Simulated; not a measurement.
# Metal on semiconductor: SiC/GaN/HfN, part 2 of 5

Is SiC/GaN/HfN a contact for electrons or for holes? The semiconductor is SiC zinc blende(111), undoped, with its far face capped by hydrogen, and the metal is HfN rock salt(111), with GaN zinc blende(111) between them (whole bilayers). After relaxation the nearest pair at the metal is N–Ga at 1.88 Å, along the normal. The common net has a side of 3.097 Å, which strains the semiconductor by +0.0 %, the layer between by -3.7 % and the metal by -3.3 %, against typed lattice constants near PBE's. The first steps treat the bulk crystals alone.

PBE DFT, plane waves, PAW files (the session's first sound run).

So far. Step 2 (The strained electrode, electrode SiC zinc blende(111)): Little changed from the start: no atom moved by 0.005 Å and no cell edge by 0.1 %.

## (3) Layer spacing of the electrode, electrode HfN rock salt(111)

System of this step: HfN. It takes space group R-3m (No. 166, trigonal). Conventional cell: a = 3.097 Å, b = 3.097 Å, c = 8.028 Å, α = 90.00°, β = 90.00°, γ = 120.00°. Nearest to Hf lie 6 N at 2.23 Å. Nearest to N lie 6 Hf at 2.23 Å. Farther neighbours and most contacts between anions are not listed.

The electrode is held to the junction's net and relaxed along the normal; its spacing is used for the ideal lead layers.

The input, input.yaml:

```yaml
crystal:
  lattice:
    - [3.097, 0.0, 0.0]
    - [-1.5485, 2.6820806755, 0.0]
    - [0.0, 0.0, 8.0282744557]
  atoms:
    - { symbol: Hf, position: [0.0, 0.0, 0.0] }
    - { symbol: "N", position: [0.3333333333, 0.6666666667, 0.1666666667] }
    - { symbol: Hf, position: [0.6666666667, 0.3333333333, 0.3333333333] }
    - { symbol: "N", position: [0.0, 0.0, 0.5] }
    - { symbol: Hf, position: [0.3333333333, 0.6666666667, 0.6666666667] }
    - { symbol: "N", position: [0.6666666667, 0.3333333333, 0.8333333333] }
kpoints:
  mp_grid: { grid: [12, 12, 4] }
scf:
  occupations: { method: fermi_dirac, width: 0.1 }
  max_iter: 150
hamiltonian:
  xc: pbe
relax:
  f_tol: 0.01
  max_steps: 40
  cell: { fix: [a, b, angles] }
```

Run with:

```sh
dft run input.yaml --threads 4 --pin off --max-ram 16384MiB --backend cpu --events-out ev --progress --plain --runs-dir out
```

Numbers of over 12 decimals in the logs are rounded to 6 here.

The log of the run:

```text
[...]
Crystal: 6 atoms, lattice volume = 66.686 Å³
Basis set: ecut = 420 eV, 1299 PW (Γ), exchange–correlation on 48×48×108 points (8 copies of the dense FFT grid, shifted against one another)
Bands: 56, of which v1, the nominal top of the filled ones, is band 47 counted from 1 (46 counted from 0)
Symmetry: 36 space group operations
[...]
k-points: 69 of 576
[...]
SCF iter   1: F=—  HF=-48325.797666 eV  |F-HF|=—  |Δ(HF+E_count)|=         —  Δρ=5.16e-3  dr2=2.01e-2  ethr=1.77e-3  ⟨swp⟩=5.1  Hψ=11733  notcnv=0  defer=5
[...]
SCF iter   7: F=-48325.792300 eV  HF=-48325.792300 eV  |F-HF|=5.88e-9  |Δ(HF+E_count)|=   2.78e-8  Δρ=3.99e-6  dr2=1.21e-8  ethr=1.08e-10  ⟨swp⟩=5.2  Hψ=15591  notcnv=0
SCF 1 converged in 7 iterations: F = -48325.792300 eV  dr2 = 1.21e-8
[...]
relax step   1: F+E_penalty+E_count = -48325.79229958 eV  Δ(F+E_penalty+E_count) = +0.000e0 eV  max|allowed force component| = 8.299e-28 eV/Å  Δτ_max = 0.0000 Å  P = +16.844 GPa  Ω = 66.686 Å³  fix = [a, b, alpha, beta, gamma]  reactions: a +21.735, b +21.735 GPa  (7 SCF iters, dr2 threshold 1.00e-7 eV, accepted)
Crystal: 6 atoms, lattice volume = 68.250 Å³
Basis set: ecut = 420 eV, 1359 PW (Γ), exchange–correlation on 48×48×108 points (8 copies of the dense FFT grid, shifted against one another)
[...]
SCF iter   7: F=-48325.799801 eV  HF=-48325.799801 eV  |F-HF|=5.34e-8  |Δ(HF+E_count)|=   3.40e-7  Δρ=1.02e-5  dr2=5.78e-8  ethr=6.45e-10  ⟨swp⟩=4.6  Hψ=14281  notcnv=0
SCF 2 converged in 7 iterations: F = -48325.799801 eV  dr2 = 5.78e-8
relax step   2: F+E_penalty+E_count = -48325.79980139 eV  Δ(F+E_penalty+E_count) = -7.502e-3 eV  max|allowed force component| = 4.353e-27 eV/Å  Δτ_max = 0.0000 Å  P = +9.545 GPa  Ω = 68.250 Å³  energy of the carried Pulay correction = -5.210e-3 eV  fix = [a, b, alpha, beta, gamma]  reactions: a +16.473, b +16.473 GPa  (7 SCF iters, dr2 threshold 6.00e-7 eV, accepted)
Crystal: 6 atoms, lattice volume = 67.657 Å³
Basis set: ecut = 420 eV, 1335 PW (Γ), exchange–correlation on 48×48×108 points (8 copies of the dense FFT grid, shifted against one another)
[...]
SCF iter   6: F=-48325.809966 eV  HF=-48325.809966 eV  |F-HF|=1.20e-7  |Δ(HF+E_count)|=   5.10e-7  Δρ=1.18e-5  dr2=8.18e-8  ethr=6.45e-10  ⟨swp⟩=4.5  Hψ=14143  notcnv=0
SCF 3 converged in 6 iterations: F = -48325.809966 eV  dr2 = 8.18e-8
relax step   3: F+E_penalty+E_count = -48325.80996604 eV  Δ(F+E_penalty+E_count) = -1.016e-2 eV  max|allowed force component| = 2.573e-27 eV/Å  Δτ_max = 0.0000 Å  P = +12.201 GPa  Ω = 67.657 Å³  energy of the carried Pulay correction = -3.250e-3 eV  fix = [a, b, alpha, beta, gamma]  reactions: a +18.355, b +18.355 GPa  (6 SCF iters, dr2 threshold 6.00e-7 eV, accepted)
[...]
relax step   4: F+E_penalty+E_count = -48325.81001915 eV  Δ(F+E_penalty+E_count) = -5.311e-5 eV  max|allowed force component| = 1.135e-27 eV/Å  Δτ_max = 0.0000 Å  P = +12.268 GPa  Ω = 67.643 Å³  energy of the carried Pulay correction = -3.202e-3 eV  fix = [a, b, alpha, beta, gamma]  reactions: a +18.403, b +18.403 GPa  (4 SCF iters, dr2 threshold 2.80e-8 eV, accepted)
[...]
relax step   5: F+E_penalty+E_count = -48325.81375346 eV  Δ(F+E_penalty+E_count) = -3.734e-3 eV  max|allowed force component| = 1.984e-28 eV/Å  Δτ_max = 0.0000 Å  P = +12.330 GPa  Ω = 67.643 Å³  fix = [a, b, alpha, beta, gamma]  reactions: a +18.434, b +18.434 GPa  stress off target by 1.21e-1 GPa on what of the cell is left free  SCF on the basis re-selected at this cell (its energy is not comparable with the rows above)  (7 SCF iters)
[...]
relax step   6: F+E_penalty+E_count = -48325.81370677 eV  Δ(F+E_penalty+E_count) = +4.670e-5 eV  max|allowed force component| = 5.884e-27 eV/Å  Δτ_max = 0.0000 Å  P = +12.254 GPa  Ω = 67.660 Å³  energy of the carried Pulay correction = -5.307e-5 eV  fix = [a, b, alpha, beta, gamma]  reactions: a +18.380, b +18.380 GPa  (4 SCF iters, dr2 threshold 3.66e-8 eV, accepted)
[...]
SCF iter   4: F=-48325.813769 eV  HF=-48325.813769 eV  |F-HF|=7.28e-12  |Δ(HF+E_count)|=    0.00e0  Δρ=2.71e-7  dr2=5.03e-11  ethr=1.00e-12  ⟨swp⟩=4.4  Hψ=18760  notcnv=0
SCF 7 converged in 4 iterations: F = -48325.813769 eV  dr2 = 5.03e-11
relax step   7: F+E_penalty+E_count = -48325.81376941 eV  Δ(F+E_penalty+E_count) = -6.264e-5 eV  max|allowed force component| = 1.158e-28 eV/Å  Δτ_max = 0.0000 Å  P = +12.254 GPa  Ω = 67.660 Å³  fix = [a, b, alpha, beta, gamma]  reactions: a +18.380, b +18.380 GPa  stress off target by 3.09e-3 GPa on what of the cell is left free  SCF on the basis re-selected at this cell (its energy is not comparable with the rows above)  (4 SCF iters)
[...]
SCF converged after 4 iterations
Free energy (F): -48325.813769 eV
[...]
Internal energy: -48325.761831 eV  (E = F + TS)
E sigma→0 (E₀):  -48325.787800 eV
Entropy (-TS):   -0.051939 eV (-8.656 meV/atom)
Fermi energy:    24.371793 eV
[...]
--- Stress (GPa, compression-positive) ---
       18.379763      -0.000000      -0.000000
        0.000000      18.379763       0.000000
       -0.000000       0.000000       0.003093
  P = ⅓ Tr σ = 12.2542 GPa (122.542 kbar)
--- Relaxed structure (5 steps of the walk, 5 accepted, 2 SCFs on fresh bases) ---
[...]
cell:  # Å, volume = 67.6596 Å³
    - [3.097000, 0, 0]
    - [-1.548500, 2.682081, 0]
    - [0, 0, 8.145470]
  atoms:
    - { symbol: Hf, position: [0, 0, 0] }
    - { symbol: N, position: [0.333333, 0.666667, 0.166667] }
    - { symbol: Hf, position: [0.666667, 0.333333, 0.333333] }
    - { symbol: N, position: [0, 0, 0.5] }
    - { symbol: Hf, position: [0.333333, 0.666667, 0.666667] }
    - { symbol: N, position: [0.666667, 0.333333, 0.833333] }
```

Elapsed: 19 s, on 4 threads of Arm Neoverse V2, shared host; peak memory 0.54 GiB; 73 s of CPU time.

This run has no spin polarisation although its electron count is odd.

Step by step:

| step | energy less that of the first step (eV) | largest force component (eV/Å) | pressure (GPa) | volume (Å³) |
| --- | --- | --- | --- | --- |
| 1 | 0.0000 | 0.0000 | 16.84 | 66.69 |
| 2 | -0.0075 | 0.0000 | 9.55 | 68.25 |
| 3 | -0.0177 | 0.0000 | 12.20 | 67.66 |
| 4 | -0.0177 | 0.0000 | 12.27 | 67.64 |
| 5* | -0.0215 | 0.0000 | 12.33 | 67.64 |
| 6 | -0.0214 | 0.0000 | 12.25 | 67.66 |
| 7* | -0.0215 | 0.0000 | 12.25 | 67.66 |

Relaxation steps marked * repeat the geometry before them on a plane-wave basis chosen anew for their cell, so energy and pressure can jump there.

Forces are held to the 36 operations that the run works with; a distortion that breaks them can't arise in this run.

| conventional cell, symmetrised | before | after | change |
| --- | --- | --- | --- |
| a (Å) | 3.097 | 3.097 | -0.0 % |
| b (Å) | 3.097 | 3.097 | -0.0 % |
| c (Å) | 8.028 | 8.145 | +1.5 % |
| volume (Å³/atom) | 11.11 | 11.28 | +1.5 % |

The relaxed structure:

```cif
data_structure
_symmetry_space_group_name_H-M 'P 1'
_symmetry_Int_Tables_number 1
_cell_length_a 3.0970
_cell_length_b 3.0970
_cell_length_c 8.1455
_cell_angle_alpha 90.000
_cell_angle_beta 90.000
_cell_angle_gamma 120.000
_cell_volume 67.66
loop_
_atom_site_label
_atom_site_type_symbol
_atom_site_fract_x
_atom_site_fract_y
_atom_site_fract_z
_atom_site_occupancy
Hf1 Hf 0.00000 0.00000 0.00000 1
N2 N 0.33333 0.66667 0.16667 1
Hf3 Hf 0.66667 0.33333 0.33333 1
N4 N 0.00000 0.00000 0.50000 1
Hf5 Hf 0.33333 0.66667 0.66667 1
N6 N 0.66667 0.33333 0.83333 1
```

This step gave:

```
free energy  : -48325.8138 eV
Fermi energy : 24.37 eV
pressure     : 12.25 GPa
```

## (4) Relaxation

System of this step: SiC/GaN/HfN. The cell holds 18 atoms: 3 C, 3 Si, 6 N, 3 Ga, 2 Hf and 1 H. Its edges and angles: a = 3.097 Å, b = 3.097 Å, c = 36.958 Å, α = 90.0°, β = 90.0°, γ = 120.0°. Vacuum lies along c.

The bonds at the contact set its dipole, and with it the barrier heights, so the interface is relaxed first in a short slab. The dipole correction removes the field between the unlike outer faces.

The input, input.yaml:

```yaml
crystal:
  lattice:
    - [3.097, 0.0, 0.0]
    - [-1.5485, 2.6820806755, 0.0]
    - [0.0, 0.0, 36.9575072327]
  atoms:
    - { symbol: C, position: [0.0, 0.0, 0.2164648159] }
    - { symbol: Si, position: [0.33333333, 0.66666667, 0.2335714023] }
    - { symbol: C, position: [0.33333333, 0.66666667, 0.2848911616] }
    - { symbol: Si, position: [0.66666667, 0.33333333, 0.3019977481] }
    - { symbol: C, position: [0.66666667, 0.33333333, 0.3533175073] }
    - { symbol: Si, position: [0.0, 0.0, 0.3704240938] }
    - { symbol: "N", position: [0.0, 0.0, 0.4210227445] }
    - { symbol: Ga, position: [0.33333333, 0.66666667, 0.4392580206] }
    - { symbol: "N", position: [0.33333333, 0.66666667, 0.4939638489] }
    - { symbol: Ga, position: [0.66666667, 0.33333333, 0.512199125] }
    - { symbol: "N", position: [0.66666667, 0.33333333, 0.5669049533] }
    - { symbol: Ga, position: [0.0, 0.0, 0.5851402295] }
    - { symbol: "N", position: [0.0, 0.0, 0.6387152714] }
    - { symbol: Hf, position: [0.33333333, 0.66666667, 0.6749202496] }
    - { symbol: "N", position: [0.66666667, 0.33333333, 0.7111252277] }
    - { symbol: Hf, position: [0.0, 0.0, 0.7473302059] }
    - { symbol: "N", position: [0.33333333, 0.66666667, 0.7835351841] }
    - { symbol: H, position: [0.0, 0.0, 0.1867009037] }
kpoints:
  mp_grid: { grid: [8, 8, 1] }
scf:
  occupations: { method: fermi_dirac, width: 0.1 }
  max_iter: 150
hamiltonian:
  xc: pbe
efield:
  axis: 3
  dipole_correction: true
relax:
  f_tol: 0.04
  max_steps: 60
output:
  forces: true
```

The log of the run:

```text
[...]
Crystal: 18 atoms, lattice volume = 306.984 Å³
Basis set: ecut = 420 eV, 5955 PW (Γ), exchange–correlation on 48×48×500 points (8 copies of the dense FFT grid, shifted against one another)
Bands: 91, of which v1, the nominal top of the filled ones, is band 73 counted from 1 (72 counted from 0)
Symmetry: 6 space group operations
[...]
k-points: 10 of 64 (time reversal used)
[...]
SCF iter   1: F=—  HF=-47780.371614 eV  |F-HF|=—  |Δ(HF+E_count)|=         —  Δρ=1.24e-2  dr2=7.34e0  ethr=1.77e-3  p=-0.213 e·Å  D=-1.26e-1 V/Å  ΔV_dip=4.64 eV  dr2_dipole=4.57e0  V_vac-E_F(+/−)=7.99/3.37 eV  ⟨swp⟩=7.6  Hψ=4425  notcnv=0  defer=43
efield: sawtooth ramp at fractional position 0.9351 (placed from the atoms, in the widest stretch of the axis that holds none; the zero of the levels goes with the place), width 0.1000; the density the first Hamiltonian is built on has a dipole p = -0.213 e·Å; the dipole correction subtracts the counter field D = -1.26e-1 V/Å, which shifts the + side's vacuum level by +4.64 eV against the − side's; the planar-averaged density in the ramp window peaks in size at 1.9e-4 e/Å³
[...]
SCF iter   2: F=—  HF=-48441.483216 eV  |F-HF|=—  |Δ(HF+E_count)|=    6.61e2  Δρ=1.09e0  dr2=1.87e5  ethr=1.77e-3  p=-1.616 e·Å  D=-9.53e-1 V/Å  ΔV_dip=35.21 eV  dr2_dipole=2.30e5  V_vac-E_F(+/−)=22.20/-13.01 eV  ⟨swp⟩=45.4  Hψ=26223  notcnv=6  defer=95  recentre
[...]
SCF iter  17: F=-47779.934673 eV  HF=-47779.934675 eV  |F-HF|=1.81e-6  |Δ(HF+E_count)|=   3.79e-6  Δρ=2.08e-5  dr2=2.46e-6  ethr=2.74e-8  p=-0.274 e·Å  D=-1.62e-1 V/Å  ΔV_dip=5.98 eV  dr2_dipole=9.29e-7  V_vac-E_F(+/−)=8.10/2.12 eV  ⟨swp⟩=5.0  Hψ=3247  notcnv=0
SCF 1 converged in 17 iterations: F = -47779.934673 eV  dr2 = 2.46e-6
[...]
relax step   1: F+E_penalty+E_count = -47779.93467308 eV  Δ(F+E_penalty+E_count) = +0.000e0 eV  max|allowed force component| = 6.606e0 eV/Å  Δτ_max = 0.0000 Å  (17 SCF iters, dr2 threshold 4.00e-5 eV, accepted)
[...]
SCF iter   1: F=—  HF=-47782.354758 eV  |F-HF|=—  |Δ(HF+E_count)|=         —  Δρ=2.33e-2  dr2=5.32e0  ethr=3.10e-3  p=-0.274 e·Å  D=-1.62e-1 V/Å  ΔV_dip=5.98 eV  dr2_dipole=2.86e0  V_vac-E_F(+/−)=8.74/2.76 eV  ⟨swp⟩=7.6  Hψ=3624  notcnv=0  defer=42
efield: sawtooth ramp at fractional position 0.9351 (handed on by an earlier solve), width 0.1000; the density the first Hamiltonian is built on has a dipole p = -0.274 e·Å; the dipole correction subtracts the counter field D = -1.62e-1 V/Å, which shifts the + side's vacuum level by +5.98 eV against the − side's; the planar-averaged density in the ramp window peaks in size at 1.1e-5 e/Å³
[...]
SCF iter   2: F=—  HF=-47797.250927 eV  |F-HF|=—  |Δ(HF+E_count)|=    1.49e1  Δρ=1.26e-1  dr2=1.54e3  ethr=3.10e-3  p=-0.500 e·Å  D=-2.95e-1 V/Å  ΔV_dip=10.89 eV  dr2_dipole=1.40e3  V_vac-E_F(+/−)=10.28/-0.61 eV  ⟨swp⟩=7.5  Hψ=2332  notcnv=0  defer=94  recentre
[...]
SCF iter  12: F=-47781.764432 eV  HF=-47781.764468 eV  |F-HF|=3.57e-5  |Δ(HF+E_count)|=   9.05e-7  Δρ=4.83e-5  dr2=2.59e-5  ethr=6.85e-8  p=-0.283 e·Å  D=-1.67e-1 V/Å  ΔV_dip=6.15 eV  dr2_dipole=1.35e-5  V_vac-E_F(+/−)=8.12/1.97 eV  ⟨swp⟩=3.5  Hψ=3581  notcnv=0
SCF 2 converged in 12 iterations: F = -47781.764432 eV  dr2 = 2.59e-5
relax step   2: F+E_penalty+E_count = -47781.76443239 eV  Δ(F+E_penalty+E_count) = -1.830e0 eV  max|allowed force component| = 1.852e0 eV/Å  Δτ_max = 0.1944 Å  (12 SCF iters, dr2 threshold 1.00e-4 eV, accepted)
[...]
SCF iter   8: F=-47782.049277 eV  HF=-47782.049289 eV  |F-HF|=1.24e-5  |Δ(HF+E_count)|=   8.39e-6  Δρ=5.50e-5  dr2=2.02e-5  ethr=6.85e-8  p=-0.271 e·Å  D=-1.60e-1 V/Å  ΔV_dip=5.91 eV  dr2_dipole=5.43e-6  V_vac-E_F(+/−)=7.81/1.90 eV  ⟨swp⟩=3.4  Hψ=3712  notcnv=0
SCF 3 converged in 8 iterations: F = -47782.049277 eV  dr2 = 2.02e-5
relax step   3: F+E_penalty+E_count = -47782.04927678 eV  Δ(F+E_penalty+E_count) = -2.848e-1 eV  max|allowed force component| = 1.286e0 eV/Å  Δτ_max = 0.1948 Å  (8 SCF iters, dr2 threshold 1.00e-4 eV, accepted)
[...]
relax step   4: F+E_penalty+E_count = -47782.12283788 eV  Δ(F+E_penalty+E_count) = -7.356e-2 eV  max|allowed force component| = 6.321e-1 eV/Å  Δτ_max = 0.1692 Å  (7 SCF iters, dr2 threshold 1.00e-4 eV, accepted)
[...]
relax step   5: F+E_penalty+E_count = -47782.13391039 eV  Δ(F+E_penalty+E_count) = -1.107e-2 eV  max|allowed force component| = 9.493e-1 eV/Å  Δτ_max = 0.0694 Å  (6 SCF iters, dr2 threshold 9.65e-5 eV, accepted)
[...]
relax step   6: F+E_penalty+E_count = -47782.15151293 eV  Δ(F+E_penalty+E_count) = -1.760e-2 eV  max|allowed force component| = 3.172e-2 eV/Å  Δτ_max = 0.0202 Å  (6 SCF iters, dr2 threshold 1.00e-4 eV, accepted)
[...]
SCF iter   4: F=-47782.151514 eV  HF=-47782.151514 eV  |F-HF|=5.87e-8  |Δ(HF+E_count)|=   7.46e-8  Δρ=3.86e-6  dr2=7.83e-8  ethr=6.85e-11  p=-0.268 e·Å  D=-1.58e-1 V/Å  ΔV_dip=5.83 eV  dr2_dipole=4.28e-11  V_vac-E_F(+/−)=7.83/2.00 eV  ⟨swp⟩=3.9  Hψ=4335  notcnv=0
SCF 7 converged in 4 iterations: F = -47782.151514 eV  dr2 = 7.83e-8
relax step   7: F+E_penalty+E_count = -47782.15151380 eV  Δ(F+E_penalty+E_count) = -8.675e-7 eV  max|allowed force component| = 3.155e-2 eV/Å  Δτ_max = 0.0000 Å  (4 SCF iters, accepted)
NSCF: frozen V_eff on 10 k-points
the band table was solved once a step of the walk had ended and its energy, with any forces and stress, was formed, with the checks that follow a solve (5647 applications of the Hamiltonian). They found nothing against the state; the energy, forces and stress were not computed again (output.eigenvalues in the input reference)
SCF converged after 4 iterations
Free energy (F): -47782.151514 eV
[...]
Internal energy: -47782.111956 eV  (E = F + TS)
E sigma→0 (E₀):  -47782.131735 eV
Entropy (-TS):   -0.039558 eV (-2.198 meV/atom)
Fermi energy:    6.452982 eV
Dipole field:    D = -0.157734 V/Å  (p = -0.267595 e·Å, saw-weighted, corrected)
Work function:   Φ+ = 7.8299 eV   Φ− = 2.0004 eV
Levels:          The Fermi level and band energies are counted from a zero that moves with the ramp; work functions are not
[...]
--- Forces (eV/Å), atoms counted from 1 ---
  atom   1  C     -0.00000000     0.00000000    -0.00067186
  atom   2  Si     0.00000000    -0.00000000     0.00541872
  atom   3  C     -0.00000000     0.00000000    -0.00425396
  atom   4  Si     0.00000000    -0.00000000    -0.02706379
  atom   5  C     -0.00000000     0.00000000     0.03155202
  atom   6  Si     0.00000000    -0.00000000    -0.00975155
  atom   7  N     -0.00000000     0.00000000     0.00956307
  atom   8  Ga     0.00000000    -0.00000000    -0.01495767
  atom   9  N     -0.00000000     0.00000000     0.00239305
  atom  10  Ga     0.00000000    -0.00000000    -0.00030530
  atom  11  N     -0.00000000     0.00000000     0.00474989
  atom  12  Ga     0.00000000    -0.00000000     0.00391000
  atom  13  N      0.00000000    -0.00000000     0.01213446
  atom  14  Hf     0.00000000    -0.00000000    -0.01316097
  atom  15  N     -0.00000000     0.00000000    -0.02144761
  atom  16  Hf    -0.00000000     0.00000000     0.01262350
  atom  17  N      0.00000000    -0.00000000     0.00675334
  atom  18  H      0.00000000    -0.00000000     0.00252405
  max |Σ_I F_I| component: 9.40e-6 eV/Å
--- Band table (eV; the first three rows and the last of 10) ---
  k-point 0: bands = [... 69 lower, 5.0144, 5.0931, 6.3556, 6.3556, 7.1771, 7.7379, 8.5496, 9.5238, ... 14 higher]
  k-point 1: bands = [... 69 lower, 4.8642, 5.2427, 5.7824, 5.9965, 7.8223, 8.0102, 9.0562, 9.4866, ... 14 higher]
  k-point 2: bands = [... 69 lower, 4.8246, 4.9690, 5.7034, 5.8206, 8.0195, 8.4750, 8.6366, 8.8351, ... 14 higher]
  k-point 9: bands = [... 69 lower, 4.2923, 4.5050, 5.9652, 6.1996, 8.1176, 9.0732, 9.3710, 9.6215, ... 14 higher]
--- Relaxed structure (7 steps of the walk, 7 accepted, 0 SCFs on fresh bases) ---
  F+E_penalty+E_count = -47782.15151380 eV   max|allowed force component| = 3.155e-2 eV/Å
  atoms:
    - { symbol: C, position: [1.6149891526028516e-17, -1.804683506714625e-17, 0.220446] }
    - { symbol: Si, position: [0.333333, 0.666667, 0.236528] }
    - { symbol: C, position: [0.333333, 0.666667, 0.287891] }
    - { symbol: Si, position: [0.666667, 0.333333, 0.304715] }
    - { symbol: C, position: [0.666667, 0.333333, 0.356341] }
    - { symbol: Si, position: [1.5330281798424242e-17, -1.8046835067146243e-17, 0.372549] }
    - { symbol: N, position: [1.431491055337351e-17, -1.804683506714624e-17, 0.420849] }
    - { symbol: Ga, position: [0.333333, 0.666667, 0.442016] }
    - { symbol: N, position: [0.333333, 0.666667, 0.493388] }
    - { symbol: Ga, position: [0.666667, 0.333333, 0.514361] }
    - { symbol: N, position: [0.666667, 0.333333, 0.565751] }
    - { symbol: Ga, position: [1.5054253876558614e-17, -1.80468350671456e-17, 0.586640] }
    - { symbol: N, position: [1.3872091094272382e-17, -1.8046835067142175e-17, 0.637538] }
    - { symbol: Hf, position: [0.333333, 0.666667, 0.669041] }
    - { symbol: N, position: [0.666667, 0.333333, 0.703417] }
    - { symbol: Hf, position: [1.4582563960373298e-17, -1.8046835067147084e-17, 0.747762] }
    - { symbol: N, position: [0.333333, 0.666667, 0.771731] }
    - { symbol: H, position: [1.6077039741171123e-17, -1.8046835067146252e-17, 0.190517] }
```

It took 62 s on 4 threads; peak memory 1.1 GiB; 4.1 min of CPU time.

Relaxation path:

| step | energy less that of the first step (eV) | largest force component (eV/Å) |
| --- | --- | --- |
| 1 | 0.0000 | 6.6062 |
| 2 | -1.8298 | 1.8521 |
| 3 | -2.1146 | 1.2859 |
| 4 | -2.1882 | 0.6321 |
| 5 | -2.1992 | 0.9493 |
| 6 | -2.2168 | 0.0317 |
| 7 | -2.2168 | 0.0316 |

The run keeps the 6 symmetry operations that it works with, so distortions that break them were not tested.

The atoms that moved most (Å):

| atom | dx | dy | dz | length |
| --- | --- | --- | --- | --- |
| N17 | 0.000 | 0.000 | -0.436 | 0.436 |
| N15 | 0.000 | 0.000 | -0.285 | 0.285 |
| Hf14 | 0.000 | 0.000 | -0.217 | 0.217 |
| C1 | 0.000 | 0.000 | 0.147 | 0.147 |
| H18 | 0.000 | 0.000 | 0.141 | 0.141 |
| C5 | 0.000 | 0.000 | 0.112 | 0.112 |
| C3 | 0.000 | 0.000 | 0.111 | 0.111 |
| Si2 | 0.000 | 0.000 | 0.109 | 0.109 |

Numbers from this step:

| Property | Result |
| --- | --- |
| free energy | -47782.1515 eV |
| Fermi energy | 6.453 eV |
| work function, upper face | 7.830 eV |
| work function, lower face | 2.000 eV |
| dipole moment | -0.2676 e·Å |
| dipole field | -0.1577 V/Å |

The largest force component on a free atom ends at 0.032 eV/Å. The work functions of the outer faces are 2.00 and 7.83 eV.

(Continued in part 3 of 5.)

[Logs are printed without paths, hosts, clocks, repeated set-up lines and the standing remarks that a program may print on its own settings, such as how far it seeks lower states.]

[Hosts, paths, dates, database ids (printed as entryN), source tags and the programs' standing remarks are cut or masked in the printed files.]
